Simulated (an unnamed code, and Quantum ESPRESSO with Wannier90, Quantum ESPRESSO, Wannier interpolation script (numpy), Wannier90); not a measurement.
## 2H MoBrI monolayer: Hall conductivities by two programs

The same cell of 2H MoBrI monolayer goes through two programs. Which numbers are robust?

Calculated with the unnamed code, and Quantum ESPRESSO with Wannier90; PBE, plane waves, spinors with spin–orbit coupling; Wannier interpolation.

## 1. Set-up

The cell holds 3 atoms: 1 Mo, 1 Br and 1 I. Its edges and angles: a = 3.612 Å, b = 3.612 Å, c = 16.670 Å, α = 90.0°, β = 90.0°, γ = 120.0°. own sheet built from covalent radii, 13 A of vacuum; start for a relaxation. Vacuum lies along c.

 

## 2. Coarse relaxation

The built sheet is only a guess, so atoms and in-plane cell are relaxed first, cheaply: no spin–orbit coupling and a coarse mesh. The height of the cell is held.

Input file input.yaml:

```yaml
crystal:
  lattice:
    - [3.61179, 0.0, 0.0]
    - [-1.805895, 3.127902, 0.0]
    - [0.0, 0.0, 16.67]
  atoms:
    - { symbol: Mo, position: [0.0, 0.0, 0.50564383], spin: 2.0 }
    - { symbol: Br, position: [0.33333333, 0.66666667, 0.60712744] }
    - { symbol: I, position: [0.33333333, 0.66666667, 0.38722873] }
magnetization:
  spin_polarized: true
kpoints:
  mp_grid: { grid: [6, 6, 1] }
scf:
  occupations: { method: fermi_dirac, width: 0.05 }
  max_iter: 100
hamiltonian:
  xc: pbe
relax:
  adjacent_minimum: "off"
  f_tol: 0.05
  max_steps: 40
  cell: { fix: [c, alpha, beta] }
```

On the command line:

```
> dft run input.yaml --threads 4 --pin off --max-ram 10240MiB --backend cpu --events-out ev --progress --plain --runs-dir out
```

Numbers of over 12 decimals in the logs are rounded to 6 here.

Log:

```text
Engine: dft, aarch64-unknown-linux-gnu
Pseudopotentials: kind: paw
Pseudopotential: Mo, paw, valence charge 14, recommended cutoff 420 eV (normal), Mo.paw
Pseudopotential: Br, paw, valence charge 7, recommended cutoff 420 eV (normal), Br.paw
Pseudopotential: I, paw, valence charge 17, recommended cutoff 420 eV (normal), I.paw
Functional definition: PBE
[...]
cell:  # Å, volume = 201.6418 Å³
    - [3.737293, 0, 0]
    - [-1.868646, 3.236591, 0]
    - [0, 0, 16.67]
  atoms:
    - { symbol: Mo, position: [-3.9918414767594076e-17, -2.4671622953265837e-17, 0.497123] }
    - { symbol: Br, position: [0.333333, 0.666667, 0.604838] }
    - { symbol: I, position: [0.333333, 0.666667, 0.398039] }
[key lines of the parts left out:]
SCF converged after 11 iterations
Magnetization: 1.9993 μB (19.9996 up, 18.0004 down)
Free energy (F): -15251.309616 eV
Fermi energy:    1.926898 eV
P = ⅓ Tr σ = 0.0001 GPa (0.001 kbar)
```

Wall time 18 s (4 threads of Arm Neoverse V2, shared host); peak memory 0.43 GiB.

Step by step:

```tsv
step	energy less that of the first step (eV)	largest force component (eV/Å)	pressure (GPa)	volume (Å³)
1	0.0000	0.4932	-0.34	188.33
2	-0.0240	0.4481	0.71	192.30
3	-0.0382	0.1954	0.15	192.81
4	-0.0425	0.1026	0.01	193.93
5	-0.0441	0.0100	0.05	194.30
6	-0.0448	0.0242	0.02	195.68
7	-0.0501	0.1529	-0.02	199.96
8	0.0852	1.4957	0.12	214.23
9	-0.0523	0.1045	-0.03	200.57
10	-0.0504	0.1948	0.06	203.16
11	-0.0536	0.0034	0.00	201.64
12*	-0.0542	0.0034	0.00	201.64
```

Relaxation steps marked * repeat the geometry before them on a plane-wave basis chosen anew for their cell, so energy and pressure can jump there. Relaxation steps 8, 10 were tried and not accepted.

Forces are held to the 6 operations that the run works with; a distortion that breaks them can't arise in this run.

```tsv
cell as run	before	after	change
a (Å)	3.612	3.737	+3.5 %
b (Å)	3.612	3.737	+3.5 %
```

The atoms that moved most (Å, along periodic axes as changes of fractional coordinates times the final cell, across vacuum about the mean position):

```tsv
atom	dx	dy	dz	length
I3	0.000	0.000	0.180	0.180
Mo1	0.000	0.000	-0.142	0.142
Br2	0.000	0.000	-0.038	0.038
```

Final coordinates:

```cif
data_structure
_symmetry_space_group_name_H-M 'P 1'
_symmetry_Int_Tables_number 1
_cell_length_a 3.7373
_cell_length_b 3.7373
_cell_length_c 16.6700
_cell_angle_alpha 90.000
_cell_angle_beta 90.000
_cell_angle_gamma 120.000
_cell_volume 201.64
loop_
_atom_site_label
_atom_site_type_symbol
_atom_site_fract_x
_atom_site_fract_y
_atom_site_fract_z
_atom_site_occupancy
Mo1 Mo 0.00000 0.00000 0.49712 1
Br2 Br 0.33333 0.66667 0.60484 1
I3 I 0.33333 0.66667 0.39804 1
```

## 3. Relaxation

A finer mesh and a tighter force limit carry the relaxation on; a new start also renews the basis for the changed cell.

input.yaml, the sections that differ from step 2:

```yaml
crystal:
  lattice:
    - [3.7372927933, 0.0, 0.0]
    - [-1.8686463966, 3.2365905003, 0.0]
    - [0.0, 0.0, 16.67]
  atoms:
    - { symbol: Mo, position: [0.0, 0.0, 0.4971225024], spin: 2.0 }
    - { symbol: Br, position: [0.3333333333, 0.6666666667, 0.6048384568] }
    - { symbol: I, position: [0.3333333333, 0.6666666667, 0.3980390408] }
kpoints:
  mp_grid: { grid: [7, 7, 1] }
relax:
  adjacent_minimum: "off"
  f_tol: 0.01
  max_steps: 60
  cell: { fix: [c, alpha, beta] }
# magnetization, scf, hamiltonian: as in step 2
```

Log:

```text
[...]
Crystal: 3 atoms, lattice volume = 201.642 Å³
Basis set: ecut = 420 eV, 3943 PW (Γ), exchange–correlation on 50×50×240 points (8 copies of the dense FFT grid, shifted against one another)
Bands: 24, of which v1, the nominal top of the filled ones, is band 19 counted from 1 (18 counted from 0)
Symmetry: 6 space group operations
[...]
--- Relaxed structure (2 steps of the walk, 2 accepted, 1 SCFs on fresh bases) ---
[...]
cell:  # Å, volume = 201.6034 Å³
    - [3.736937, -2.886478243668364e-11, 0]
    - [-1.868469, 3.236282, 0]
    - [0, 0, 16.67]
  atoms:
    - { symbol: Mo, position: [0, -3.700141058533554e-17, 0.497186] }
    - { symbol: Br, position: [0.333333, 0.666667, 0.604904] }
    - { symbol: I, position: [0.333333, 0.666667, 0.397910] }
[key lines of the parts left out:]
SCF converged after 9 iterations
Magnetization: 1.9993 μB (19.9996 up, 18.0004 down)
Free energy (F): -15251.309148 eV
Fermi energy:    1.928302 eV
P = ⅓ Tr σ = -0.0195 GPa (-0.195 kbar)
```

It took 5.4 s on 4 threads; peak memory 0.45 GiB; 20 s of CPU time.

Little changed from the start: no atom moved by 0.005 Å and no cell edge by 0.1 %.

The relaxations use PAW potentials, the runs below norm-conserving ones.

## 4. The state with spin–orbit coupling, the unnamed code

Anomalous and spin Hall currents need spin–orbit coupling here, so the states are spinors from the start. The run fixes the density and the energy scale for the windows of the Wannier step. With the coupling on, the direction of the moments lowers the symmetry and decides which components may be finite. A path through the zone is solved too, as a test for the model.

Starting order: parallel moments, majority spin along (0.00, 0.00, 1.00).

Input file input.yaml:

```yaml
crystal:
  lattice:
    - [3.7369371065, 0.0, 0.0]
    - [-1.8684685532, 3.2362824665, 0.0]
    - [0.0, 0.0, 16.67]
  atoms:
    - { symbol: Mo, position: [0.0, 0.0, 0.4971857068], spin: 2.0, spin_axis: [0.0, 0.0, 1.0] }
    - { symbol: Br, position: [0.3333333333, 0.6666666667, 0.6049040479] }
    - { symbol: I, position: [0.3333333333, 0.6666666667, 0.3979102453] }
kpoints:
  mp_grid: { grid: [7, 7, 1] }
  band_path:
    path:
      - [0.0, 0.0, 0.0]
      - [0.5, 0.0, 0.0]
      - [0.3333333333, 0.3333333333, 0.0]
      - [0.0, 0.0, 0.0]
    npoints: 15
scf:
  occupations: { method: fermi_dirac, width: 0.05 }
  n_extra_bands: 10
  max_iter: 120
hamiltonian:
  xc: pbe
  pseudopotentials: { kind: nc_fr }
magnetization:
  noncollinear: true
  spin_orbit: true
basis:
  ecutwfc: 870.0
output:
  write_bands: true
  eigenvalues: true
checkpoint:
  write: ck
```

Log:

```text
Warning: basis.ecutwfc = 870 eV is below the records' recommended 1088.45545 eV, and the density's cutoff is lower with it unless basis.ecutrho_ratio is high enough to keep the records' density cutoff: compare with a run at a higher cutoff
[...]
Crystal: 3 atoms, lattice volume = 201.603 Å³
Basis set: ecut = 870 eV, 11667 PW (Γ)
[...]
k-point 0: bands = [... 24 lower, -0.1328, 0.8167, 0.9170, 0.9457, 1.7728, 1.8700, 1.9617, 2.1396, ... 6 higher]
  k-point 1: bands = [... 24 lower, -0.2994, 0.7675, 0.8605, 0.9713, 1.6309, 1.8644, 2.0314, 2.0879, ... 6 higher]
  k-point 2: bands = [... 24 lower, -0.6291, 0.4167, 1.0024, 1.0680, 1.7502, 2.1280, 2.2515, 2.3060, ... 6 higher]
  k-point 11: bands = [... 24 lower, -0.3143, 0.7596, 0.9381, 1.5741, 1.9811, 2.0635, 2.6104, 2.7607, ... 6 higher]
[key lines of the parts left out:]
SCF converged after 16 iterations
Magnetization: |M| = 1.9945 μB,  M = (+0.0000, -0.0000, +1.9945) μB
Free energy (F): -2691.911862 eV
Fermi energy:    1.546538 eV
```

Elapsed: 57 s, on 4 threads; peak memory 1.8 GiB; 3.7 min of CPU time.

Read from the output:

```
Fermi energy  : 1.547 eV
magnetization : 1.994 μB
```

The run ends ferromagnetic, in the typed pattern.

The cutoff lies under the one recommended for these potentials, to save time; total energies need not be converged at it.

## 5. Topological invariants

The run restarts from the converged density, follows the filled states over planes of the zone, and reads parities where the symmetry of the state allows it.

input.yaml, the sections that differ from step 4:

```yaml
kpoints:
  mp_grid: { grid: [7, 7, 1] }
checkpoint:
  read: ck
output:
  topological_invariants: true
# crystal, scf, hamiltonian, magnetization, basis: as in step 4
```

Log:

```text
[...]
Crystal: 3 atoms, lattice volume = 201.603 Å³
Basis set: ecut = 870 eV, 11667 PW (Γ)
Bands: 38, of which v1, the nominal top of the filled ones, is band 28 counted from 1 (27 counted from 0)
Symmetry: 3 space group operations + 3 with time reversal
[...]
k-points: 12 of 49 (time reversal used)
[...]
the run has no time-reversal symmetry; each plane has a Chern number C
  bands 28 and 29 are separated throughout the plane, as estimated from the states at the SCF's k-points
  smallest direct gap kept (no minimum is searched for): 0.2187 eV, known to 1.1e-3 eV, at k = (0.6681, 0.6681, 0.0000) in reciprocal vectors
  plane       C
  k3 = 0      0
[key lines of the parts left out:]
Converged-ψ floor refinement (derivative, response, wavefunction or occupation consumer): ⟨swp⟩=8.3  Hψ=2064  notcnv=0
SCF converged after 3 iterations
Magnetization: |M| = 1.9945 μB,  M = (+0.0000, -0.0000, +1.9945) μB
Free energy (F): -2691.911862 eV
Fermi energy:    1.546522 eV
```

Run time: 53 s. Hardware: 4 threads; peak memory 1.9 GiB.

Planes of the zone:

```tsv
normal	place	result
b3	centre	Chern number 0
```

All planes carry Chern number 0, so the filled bands give no quantised Hall current. But these bands overlap the next ones in energy by 0.03 eV, so the system conducts: the index belongs to the lowest 28 bands, and no quantised response follows.

## 6. The Wannier set

Hall sums need up to millions of k-points, far too many to solve directly. Wannier functions carry the Hamiltonian from a coarse mesh to any point. States in the frozen window are kept exactly on the mesh, and the wide outer window gives the s and p orbitals states to project on.

Trial orbitals: Mo 5s, Mo 4d, Br 4s, Br 4p, I 5s and I 5p (28 spinor functions). The windows are counted from the Fermi energy of the run before: outer to 10.0 eV above it, frozen to 1.7 eV.

input.yaml, the sections that differ from step 5:

```yaml
checkpoint:
  read: ck
  post_process_only: true
output:
  wannier:
    kmesh: [4, 4, 1]
    projections:
      - { species: Mo, l: s, shell: 5 }
      - { species: Mo, l: d, shell: 4 }
      - { species: Br, l: s, shell: 4 }
      - { species: Br, l: p, shell: 4 }
      - { species: I, l: s, shell: 5 }
      - { species: I, l: p, shell: 5 }
    seedname: w
    disentanglement:
      window: [-15.15, 11.55]
      frozen_window: [-15.15, 3.25]
      conv_tol: 1.0e-07
      mix: 0.5
    minimise: true
    conv_tol: 1.0e-05
    max_iter: 1500
    write_tb: true
    ahc: { kmesh: [16, 16, 1], sigma_tolerance_s_per_cm: 50.0 }
# crystal, kpoints, scf, hamiltonian, magnetization, basis: as in step 5
```

Log:

```text
[...]
Crystal: 3 atoms, lattice volume = 201.603 Å³
Basis set: ecut = 870 eV, 11667 PW (Γ)
Bands: 38, of which v1, the nominal top of the filled ones, is band 28 counted from 1 (27 counted from 0)
Symmetry: 3 space group operations + 3 with time reversal
[...]
k-points: 12 of 49 (time reversal used)
Projection manifold: j_resolved (fully-relativistic pseudo-atomic orbitals)
[...]
WARN: <dir> 240 periodic images of 240 elements of H(R) lie 4.88e-4 to 1.95e-3 Å beyond their element's nearest image, near the 9.77e-4 Å window within which an element is shared among its images; whether they share it moves the interpolated H(k) by 8.0e-2 eV (Frobenius norm, root mean square over the Brillouin zone); at the model's own mesh points H(k) does not change
WARN: <dir> no σ is stated at 1 of the 1 levels, the first of them 1.546538 eV: `reason` in the file says why, and [fermi.scan] is what the scan of the model gave there
[key lines of the parts left out:]
Magnetization: |M| = 1.9945 μB,  M = (+0.0000, -0.0000, +1.9945) μB
Free energy (F): -2691.911862 eV
Fermi energy:    1.546538 eV
```

Elapsed: 83 s, on 4 threads; peak memory 2.1 GiB; 5.4 min of CPU time.

This step gave:

| Quantity | Value |
| --- | --- |
| gauge-invariant spread | 37.06 Å² |
| total spread | 43.77 Å² |
| line searches of the spread | 71 |
| subspace iterations | 147 |
| mean miss of frozen states between mesh points | 0.007662 eV |

The run warns that some states missed the solver's threshold; the test on the path below shows whether that reached the model.

## 7. Berry-phase sums

The Berry curvature peaks sharply where spin–orbit coupling splits states near the Fermi energy, so the sum is repeated on finer meshes, and a temperature smooths the occupation step.

A script picks the subspace from the projections, lowers the spread by a short descent, and takes spin and orbital operators from the orthonormalised projections. Pairs of states closer than 0.02 eV are damped in the spin and orbital sums (the key broadening serves the optics alone). Meshes are rounded to multiples of the Wannier mesh, and the results are averaged over the point group, which imposes its zeros and equalities. The tops of the windows are set anew from the energies on the Wannier mesh. The cell holds 16.7 Å along the normal, vacuum included. Logs give S/cm of that cell; tables and results give the sheet's conductance, and components with a current or field along the normal have no meaning. The axis is that of the majority spin, which the programs print as a positive magnetization.

Input file berry.in:

```
seed = w
model = projections
fermi_energy = 1.54654
temperature = 100
threads = 4
electrons = 20
moments = 0.000 -0.000 1.354  0.000 -0.000 0.104  -0.000 0.000 0.003
meshes = 52 52 1  108 108 1  160 160 1
reduce_mesh = true
outer_window = -15.15 11.38
frozen_window = -15.15 3.50
subspace_iterations = 15
spread_steps = 150
start = atomic
broadening = 0.1
plane = -0.5 -0.5 -0.0  1 0 0  0 1 0
plane_points = 61
node_window = 0.2
node_mesh = 14
tight_binding_limit = true
bands_file = bands.tsv
path = 0 0 0  0.5 0 -0  0.33333333 0.33333333 -0  0 0 0
check_window = 1.5
```

On the command line:

```
> python berry.py berry.in
```

Log:

```text
Wannier interpolation of Berry-phase quantities

 bands 64, functions 28, k-points 16 (4 4 1), neighbours 8
 states in the outer window: 51 to 55; frozen: 26 to 27
 subspace: Omega_I = 37.7697 A^2 after 15 iterations; least singular value of the projections 3.45e-01; spread descent 150 steps; share on the trial orbitals 0.9747
 total spread 44.7749 A^2
   n      centre (A)                     spread (A^2)
   1   -0.0006    0.0028    9.0488     3.2366
   2    0.0001    0.0065    9.0675     3.0097
   3   -0.0030    0.0057    8.1907     1.6308
   4   -0.0001   -0.1055    8.2077     1.8817
   5    0.0002   -0.0038    8.2559     1.5054
   6    0.0005   -0.0078    8.2512     1.6765
[...]
sums are averaged over 6 operations of the point group (3 with time reversal)
 Fermi level of the model for 20 electrons at 100 K: 1.6164 eV (+70 meV from the typed one)

 bands on the path within 1.5 eV of the Fermi level: miss against the run's own, r.m.s. 38.2 meV, largest 140 meV (778 levels)
 model ready after 2 s

 anomalous Hall conductivity at the Fermi level (S/cm)
   mesh            T = 0: yz          zx          xy    |  T: yz          zx          xy       seconds   points summed
   52   52    1          0.0         0.0        -2.7  |         0.0         0.0        -2.7       0.9      2704
  108  108    1          0.0         0.0        -1.7  |         0.0         0.0        -2.1       0.7      2176
  160  160    1          0.0         0.0        -1.8  |         0.0         0.0        -2.1       1.4      4592
 mesh 52 52 1: spin Hall z:xy x:yz y:zx      -0.8       1.8       0.7; orbital     164.2     -82.3     165.6; Nernst   0.000   0.000   0.000
 mesh 108 108 1: spin Hall z:xy x:yz y:zx      -0.5       1.8       0.7; orbital     164.3     -82.3     165.5; Nernst   0.000   0.000   0.005
 mesh 160 160 1: spin Hall z:xy x:yz y:zx      -0.5       1.8       0.7; orbital     164.3     -82.3     165.6; Nernst   0.000   0.000   0.005
 without the off-diagonal position elements, mesh 108 108 1, at T:         0.0         0.0        -1.5
 largest part removed by the averaging on the shifted mesh 52 52 1 (noise of model and mesh): ahc 0, shc 0, ohc 7

 at the Fermi level, T = 100 K: states below 20.000, density of states 0.778 /eV a cell
 anomalous Nernst conductivity yz zx xy (A/(m K)):     0.000     0.000     0.005
 plasma energies xx yy zz (eV):    0.235    0.235    0.000
 spin moment of the model (muB):    0.000    0.000    1.992
 orbital moment about the atoms (muB):   0.0000   0.0000  -0.0035
 spin Hall conductivity ((hbar/e) S/cm); rows current, columns field
   x         5.1        0.0        0.0
             0.0       -5.1        1.8
             0.0       -0.7        0.0
   y         0.0       -5.1       -1.8
            -5.1        0.0        0.0
             0.7        0.0        0.0
   z         0.0       -0.5        0.0
             0.5        0.0        0.0
             0.0        0.0        0.0
 orbital (atom-centred) Hall conductivity ((hbar/e) S/cm); rows current, columns field
   x       137.1        0.0        0.0
             0.0     -137.1      -82.3
             0.0     -165.6        0.0
   y         0.0     -137.1       82.3
          -137.1        0.0        0.0
           165.6        0.0        0.0
   z         0.0      164.3        0.0
          -164.3        0.0        0.0
             0.0        0.0        0.0
 Berry curvature dipole D_ab:   0.0000  -0.0001   0.0000   0.0001   0.0000   0.0000   0.0000   0.0000   0.0000

[...]
curvature map on 61 x 61 points: largest |Omega| x y z (A^2)        2.2        2.0       40.8

 touching points of neighbouring bands within 0.2 eV: 0 found (0 s; the search isn't exhaustive)
    k (fractional)              lower band  E-EF (eV)  Chern number

 done after 7 s
```

Wall time 7.6 s (4 threads); peak memory 0.13 GiB; 18 s of CPU time.

Counting electrons on the dense mesh moves the Fermi energy by +70 meV from the typed one; the mesh and smearing of the self-consistent run and the miss of the model all enter. All sums of the script use the moved value.

The model follows the run's bands within 1.5 eV of the Fermi energy to 38 meV r.m.s. and 140 meV at worst, inside the 50 and 400 meV that were set as limits.

On the meshes from coarse to fine the Hall conductance at 100 K reads -0.012, -0.009 and -0.009 e²/h. The value is small.

On the meshes from coarse to fine the spin Hall component z:xy at 100 K reads -0.003, -0.002 and -0.002 (hbar/e) e²/h. The value is small.

T = 100 K, mesh [160, 160, 1]. Table of anomalous Hall conductivity, xy by shift of the Fermi energy, zero at the neutral filling:

```tsv
shift of the Fermi energy (eV)	anomalous Hall conductivity, xy (e²/h)
-1.50	0.004
-1.40	0.003
-1.30	-0.019
-1.20	-0.077
-1.10	-0.084
-1.00	-0.076
-0.90	-0.079
-0.80	-0.646
-0.65	-1.16
-0.55	-0.432
-0.45	-0.72
-0.35	-0.127
-0.25	0.057
-0.15	0.011
-0.05	-0.019
0.00	-0.009
0.05	-0.184
0.15	-0.764
0.25	-0.714
0.35	-0.121
0.45	-0.303
0.55	-0.186
0.65	-0.49
0.80	1.69
0.90	1.62
1.00	2.06
1.10	0.728
1.20	0.224
1.30	0.732
1.40	0.827
1.50	-0.166
```

T = 100 K, mesh [160, 160, 1]. The spin Hall conductivity, z:xy by shift of the Fermi energy, zero at the neutral filling:

```tsv
shift of the Fermi energy (eV)	spin Hall conductivity, z:xy ((hbar/e) e²/h)
-1.50	0.008
-1.40	0.009
-1.35	0.007
-1.25	-0.01
-1.20	-0.027
-1.10	-0.028
-1.00	-0.03
-0.95	-0.045
-0.85	-0.051
-0.75	0.045
-0.70	0.295
-0.60	0.14
-0.55	0.065
-0.45	0.247
-0.35	0.045
-0.30	-0.049
-0.20	-0.031
-0.10	-0.007
-0.05	0
0.00	-0.002
0.05	0.086
0.10	0.258
0.20	0.417
0.30	0.838
0.35	0.86
0.45	0.667
0.55	0.177
0.60	0.144
0.70	0.453
0.75	-0.396
0.85	0.426
0.95	0.878
1.00	0.917
1.10	0.328
1.20	0.161
1.25	0.382
1.35	0.314
1.40	0.379
1.50	-0.083
```

(Continued in part 2 of 2.)

[Logs and program files are shortened in this print: banners, set-up blocks, solver, clock and traceback lines can be left out without a mark of their own.]

[Logs are printed without paths, hosts, clocks, repeated set-up lines and the standing remarks that a program may print on its own settings, such as how far it seeks lower states.]

[Hosts, paths, dates, database ids (printed as entryN), source tags and the programs' standing remarks are cut or masked in the printed files.]

[Where a cell is said to come from a database of computed structures, the database is the Materials Project.]

[Lattice constants of own cells that a recipe calls measured were typed without a cited source.]

[This study's Quantum ESPRESSO runs used version 7.5.]
